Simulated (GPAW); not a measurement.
# Work function of 1T-VSSe monolayer at several levels, part 2 of 2

Wanted: work functions and dipole of 1T-VSSe monolayer, with the cost of each level.

GPAW 26.7.0; GPAW, PAW setups; layer in a repeated cell with vacuum, relaxation of atoms and in-plane cell (the session's first sound run).

So far, upper work function (eV): step 3 (plane waves, PBE) 5.46; step 4 (self-consistent run: xc = "revPBE") 5.36; step 5 (OptPBE vdW: xc = "optPBE-vdW", GPAW, PAW setups, GPAW) 5.69; step 6 (self-consistent run: xc = "vdW-DF2", GPAW, PAW setups, GPAW) 5.82; step 7 (self-consistent run: xc = "LDA") 5.72.

## Step 8: Self-consistent run: xc = "RPBE"

Level of this step: GPAW, PAW setups; slab in vacuum (GPAW).

The same geometry under RPBE, to see how far the functional moves the levels against the vacuum.

File run.py:

```python
import json
import numpy as np
from ase import Atoms
from gpaw import GPAW, PW

slab = Atoms(
    ['Se', 'V', 'S'],
    positions=[
        [1.64212, 0.94807, 7.00000],
        [-0.00000, 0.00000, 8.64217],
        [-0.00000, 1.89616, 10.03632]],
    cell=[[3.28424, -0.0, 0.0], [-1.64212, 2.84423, 0.0], [0.0, 0.0, 17.0363]],
    pbc=[True, True, False],
    magmoms=[0.0, 1.0, 0.0])

slab.calc = GPAW(mode=PW(400), xc='RPBE', kpts={'size': (12, 12, 1), 'gamma': True},
                 occupations={'name': 'fermi-dirac', 'width': 0.05}, nbands='160%',
                 convergence={'density': 1e-05}, maxiter=200,
                 poissonsolver={'dipolelayer': 'xy'},
                 symmetry={'tolerance': 1e-3}, txt='slab.txt')
result = {}
energy = slab.get_potential_energy()
fermi = slab.calc.get_fermi_level()
v = slab.calc.get_electrostatic_potential().mean((0, 1)) - fermi
n = slab.calc.get_pseudo_density().mean((0, 1))
L = slab.cell[2, 2]
z = np.arange(len(v)) * L / len(v)
low, high = slab.positions[:, 2].min(), slab.positions[:, 2].max()
below, above = np.interp([low - 4.8, high + 4.8], z, v)
slopes = [np.interp(x, z, np.gradient(v, z)) for x in (low - 4.8, high + 4.8)]
eps = np.array([[slab.calc.get_eigenvalues(k, s) for k in range(len(slab.calc.get_ibz_k_points()))]
                for s in range(slab.calc.get_number_of_spins())]) - fermi
top, bottom = eps[eps < 0].max(), eps[eps > 0].min()
dipole = slab.get_dipole_moment()[2]
print(f'energy {energy:.4f} eV, Fermi level {fermi:.4f} eV, dipole {dipole:.5f} e A')
print(f'potential 4.8 A off the faces, from the Fermi level: lower {below:.4f} eV, upper {above:.4f} eV')
print(f'slope of the potential there: lower {slopes[0]:.5f}, upper {slopes[1]:.5f} eV/A')
print(f'nearest levels on the mesh: {top:.4f} and {bottom:.4f} eV')
print('magnetic moment', round(slab.get_magnetic_moment(), 3))
result.update(energy=energy, fermi=fermi, dipole=dipole, below=below, above=above, slopes=slopes, edges=[top, bottom],
              z=z.tolist(), v=v.tolist(), n=n.tolist(), positions=slab.positions.tolist(),
              forces=slab.get_forces(apply_constraint=False).tolist(), moments=slab.get_magnetic_moments().tolist())
json.dump(result, open('result.json', 'w'))
```

Command:

```bash
> OMP_NUM_THREADS=1 OPENBLAS_NUM_THREADS=1 python run.py
```

The program printed:

```text
energy -17.2902 eV, Fermi level -0.8381 eV, dipole -0.02593 e A
potential 4.8 A off the faces, from the Fermi level: lower 4.8551 eV, upper 5.3588 eV
slope of the potential there: lower -0.00013, upper 0.00007 eV/A
nearest levels on the mesh: -0.1350 and 0.0154 eV
magnetic moment 0.76
```

Elapsed: 75 s, on 1 thread of Intel Xeon Platinum 8259CL at 2.50GHz (Skylake/Cascade Lake), shared host; peak memory 0.23 GiB.

Numbers from this step:

| Item | Value |
| --- | --- |
| dipole along the normal | -0.02593 e·Å |
| levels nearest the Fermi level on the mesh | -0.1350, 0.01544 eV from the Fermi level |
| upper work function | 5.359 eV |
| lower work function | 4.855 eV |
| site moments | -0.05605, 0.7668, -0.02464 μB |
| sum of the site moments | 0.6861 μB |

Electrostatic potential energy of an electron (without an applied field's), less the Fermi level, planar mean against z:

| z (Å) | electrostatic potential energy of an electron (without an applied field's), less the Fermi level, planar mean (eV) |
| --- | --- |
| 0.0 | 5.11 |
| 0.5 | 4.86 |
| 1.0 | 4.86 |
| 1.5 | 4.86 |
| 2.0 | 4.86 |
| 2.5 | 4.85 |
| 3.0 | 4.85 |
| 3.5 | 4.85 |
| 4.0 | 4.85 |
| 4.5 | 4.82 |
| 5.0 | 4.71 |
| 5.5 | 4.24 |
| 6.0 | 2.09 |
| 6.5 | -6.57 |
| 7.0 | -20.8 |
| 7.5 | -8.37 |
| 8.0 | -5.18 |
| 8.5 | -13.1 |
| 9.0 | -9.91 |
| 9.5 | -7.11 |
| 10.0 | -17.6 |
| 10.5 | -4.94 |
| 11.0 | 3.08 |
| 11.5 | 4.90 |
| 12.0 | 5.26 |
| 12.5 | 5.34 |
| 13.0 | 5.35 |
| 13.5 | 5.36 |
| 14.0 | 5.36 |
| 14.5 | 5.36 |
| 15.0 | 5.36 |
| 15.5 | 5.36 |
| 16.0 | 5.36 |
| 16.5 | 5.36 |

The upper face's work function is 5.359 eV, against 5.464 eV in the first plane-wave PBE run at this geometry.

## Step 9: Real-space grid: mode = "fd"

A real-space grid is a second complete basis, so it checks the plane-wave result.

run.py, as its differences from that of step 8:

```diff
@@ -3,3 +3,3 @@
 from ase import Atoms
-from gpaw import GPAW, PW
+from gpaw import GPAW
 
@@ -15,3 +15,3 @@
 
-slab.calc = GPAW(mode=PW(400), xc='RPBE', kpts={'size': (12, 12, 1), 'gamma': True},
+slab.calc = GPAW(mode='fd', h=0.18, xc='PBE', kpts={'size': (12, 12, 1), 'gamma': True},
                  occupations={'name': 'fermi-dirac', 'width': 0.05}, nbands='160%',
```

The program printed:

```text
energy -18.3786 eV, Fermi level -5.2185 eV, dipole -0.02520 e A
potential 4.8 A off the faces, from the Fermi level: lower 4.9742 eV, upper 5.4627 eV
slope of the potential there: lower -0.00011, upper 0.00006 eV/A
nearest levels on the mesh: -0.1103 and 0.0357 eV
magnetic moment 0.718
```

Run time: 6 min. Hardware: 1 thread; peak memory 0.57 GiB.

This step gave:

```yaml
dipole_along_the_normal: -0.02520 e·Å
levels_nearest_the_fermi_level_on_the_mesh: -0.1103, 0.03574 eV from the Fermi level
upper_work_function: 5.463 eV
lower_work_function: 4.974 eV
site_moments: -0.04692, 0.7068, -0.01719 μB
sum_of_the_site_moments: 0.6427 μB
```

The upper face's work function is 5.463 eV, against 5.464 eV in the first plane-wave PBE run at this geometry.

## Step 10: Atomic orbitals: mode = "lcao"

Atom-centred orbitals end a few angstrom from the surface, which tests how much the density's tail matters.

run.py, as its differences from that of step 9:

```diff
@@ -15,4 +15,4 @@
 
-slab.calc = GPAW(mode='fd', h=0.18, xc='PBE', kpts={'size': (12, 12, 1), 'gamma': True},
-                 occupations={'name': 'fermi-dirac', 'width': 0.05}, nbands='160%',
+slab.calc = GPAW(mode='lcao', basis='dzp', h=0.18, xc='PBE', kpts={'size': (12, 12, 1), 'gamma': True},
+                 occupations={'name': 'fermi-dirac', 'width': 0.05}, nbands='120%',
                  convergence={'density': 1e-05}, maxiter=200,
```

The program printed:

```text
energy -17.6559 eV, Fermi level -5.1478 eV, dipole -0.02727 e A
potential 4.8 A off the faces, from the Fermi level: lower 4.8836 eV, upper 5.4120 eV
slope of the potential there: lower 0.00000, upper 0.00000 eV/A
nearest levels on the mesh: -0.0742 and 0.0387 eV
magnetic moment 0.731
```

Run time: 9.1 min. Hardware: 1 thread; peak memory 0.27 GiB.

Numbers from this step:

- dipole along the normal: -0.02727 e·Å
- levels nearest the Fermi level on the mesh: -0.07423, 0.03872 eV from the Fermi level
- upper work function: 5.412 eV
- lower work function: 4.884 eV
- site moments: -0.04843, 0.7240, -0.01892 μB
- sum of the site moments: 0.6567 μB

The upper face's work function is 5.412 eV, against 5.464 eV in the first plane-wave PBE run at this geometry.

## Step 11: All levels side by side

Times are for 1 thread of Intel Xeon Platinum 8259CL at 2.50GHz (Skylake/Cascade Lake), shared host. The series side by side:

| no. | run | upper work function (eV) | lower work function (eV) | time | memory (GiB) |
| --- | --- | --- | --- | --- | --- |
| 1 | pw | 5.464 | 4.974 | 73 s | 0.23 |
| 2 | revPBE | 5.359 | 4.860 | 81 s | 0.23 |
| 3 | optPBE vdW | 5.690 | 5.197 | 1.7 min | 0.35 |
| 4 | vdW DF2 | 5.816 | 5.312 | 99 s | 0.35 |
| 5 | LDA | 5.720 | 5.264 | 97 s | 0.22 |
| 6 | RPBE | 5.359 | 4.855 | 75 s | 0.23 |
| 7 | fd | 5.463 | 4.974 | 6 min | 0.57 |
| 8 | lcao | 5.412 | 4.884 | 9.1 min | 0.27 |

## Step 12: Side by side

Results and costs are gathered.

This step: comparison of work functions, dipole and cost (GPAW 26.7.0).

Ladder, by row:

| step | code | work function, upper (eV) | work function, lower (eV) | dipole (e Å) | wall time (s) | peak memory (GiB) | threads |
| --- | --- | --- | --- | --- | --- | --- | --- |
| pw | GPAW | 5.464 | 4.974 | -0.0252 | 72.83 | 0.23 | 1 |
| revPBE | GPAW | 5.359 | 4.86 | -0.02569 | 80.6 | 0.23 | 1 |
| optPBE-vdW | GPAW | 5.69 | 5.197 | -0.02539 | 103.6 | 0.35 | 1 |
| vdW-DF2 | GPAW | 5.816 | 5.312 | -0.02592 | 98.55 | 0.35 | 1 |
| LDA | GPAW | 5.72 | 5.264 | -0.02347 | 96.54 | 0.22 | 1 |
| RPBE | GPAW | 5.359 | 4.855 | -0.02593 | 75.04 | 0.23 | 1 |
| fd | GPAW | 5.463 | 4.974 | -0.0252 | 361.6 | 0.57 | 1 |
| lcao | GPAW | 5.412 | 4.884 | -0.02727 | 546.9 | 0.27 | 1 |

## Step 13: A changed run

One more run, with changed settings.

This step: GPAW, PAW setups; slab in vacuum (GPAW 26.7.0).

run.py, as its differences from that of step 10:

```diff
@@ -3,3 +3,4 @@
 from ase import Atoms
-from gpaw import GPAW
+from gpaw import GPAW, PW
+from gpaw.external import ConstantElectricField
 
@@ -12,9 +13,9 @@
     cell=[[3.28424, -0.0, 0.0], [-1.64212, 2.84423, 0.0], [0.0, 0.0, 17.0363]],
-    pbc=[True, True, False],
+    pbc=[True, True, True],
     magmoms=[0.0, 1.0, 0.0])
 
-slab.calc = GPAW(mode='lcao', basis='dzp', h=0.18, xc='PBE', kpts={'size': (12, 12, 1), 'gamma': True},
-                 occupations={'name': 'fermi-dirac', 'width': 0.05}, nbands='120%',
-                 convergence={'density': 1e-05}, maxiter=200,
-                 poissonsolver={'dipolelayer': 'xy'},
+slab.calc = GPAW(mode=PW(400), xc='PBE', kpts={'size': (12, 12, 1), 'gamma': True},
+                 occupations={'name': 'fermi-dirac', 'width': 0.05}, nbands='160%',
+                 convergence={'density': 1e-05}, maxiter=75,
+                 external=ConstantElectricField(0.1, [0, 0, 1]),
                  symmetry={'tolerance': 1e-3}, txt='slab.txt')
```

The program printed:

```text
energy -18.3909 eV, Fermi level -0.9560 eV, dipole 0.00210 e A
potential 4.8 A off the faces, from the Fermi level: lower 5.2313 eV, upper 5.2208 eV
slope of the potential there: lower 0.00225, upper 0.00244 eV/A
nearest levels on the mesh: -0.1043 and 0.0354 eV
magnetic moment 0.718
```

The job ended after 5.1 min (1 thread; peak memory 0.38 GiB).

The run finished. A setting was moved off its sound value on purpose, so it serves as a test and not as the result.

The fault put into the input: a field without a dipole layer in a repeating cell (field = 0.1, dipole = false and pbc_z = true).

The two runs compared:

| quantity | this run | sound run | difference |
| --- | --- | --- | --- |
| sum of the site moments (μB) | 0.64199 | 0.64073 | 0.00126 |

## Step 14: Outcome

| Quantity | Value |
| --- | --- |
| work function, upper and lower face | 5.464 and 4.974 eV |
| dipole along the normal | -0.0252 e Å |

**Reading.** With plane waves and PBE the work function is 5.46 eV on the upper face and 4.97 eV on the lower. The two faces differ by 0.49 eV, the step that the slab's dipole makes (e p/(ε0 A) gives 0.49 eV), so the dipole layer is needed. Over the sound runs of the table the upper face's work function spans 5.359 (RPBE) to 5.816 eV (vdW-DF2). The relaxation of atoms and cell ran in a fully periodic cell without the dipole layer, so the atoms of this polar layer felt a small spurious field. One magnetic start was tried; another order may lie lower. The layer's cell and atoms come from the relaxation; spin-orbit coupling and temperature are left out.

[Logs are printed without paths, hosts, clocks, repeated set-up lines and the standing remarks that a program may print on its own settings, such as how far it seeks lower states.]

[Hosts, paths, dates, database ids (printed as entryN), source tags and the programs' standing remarks are cut or masked in the printed files.]
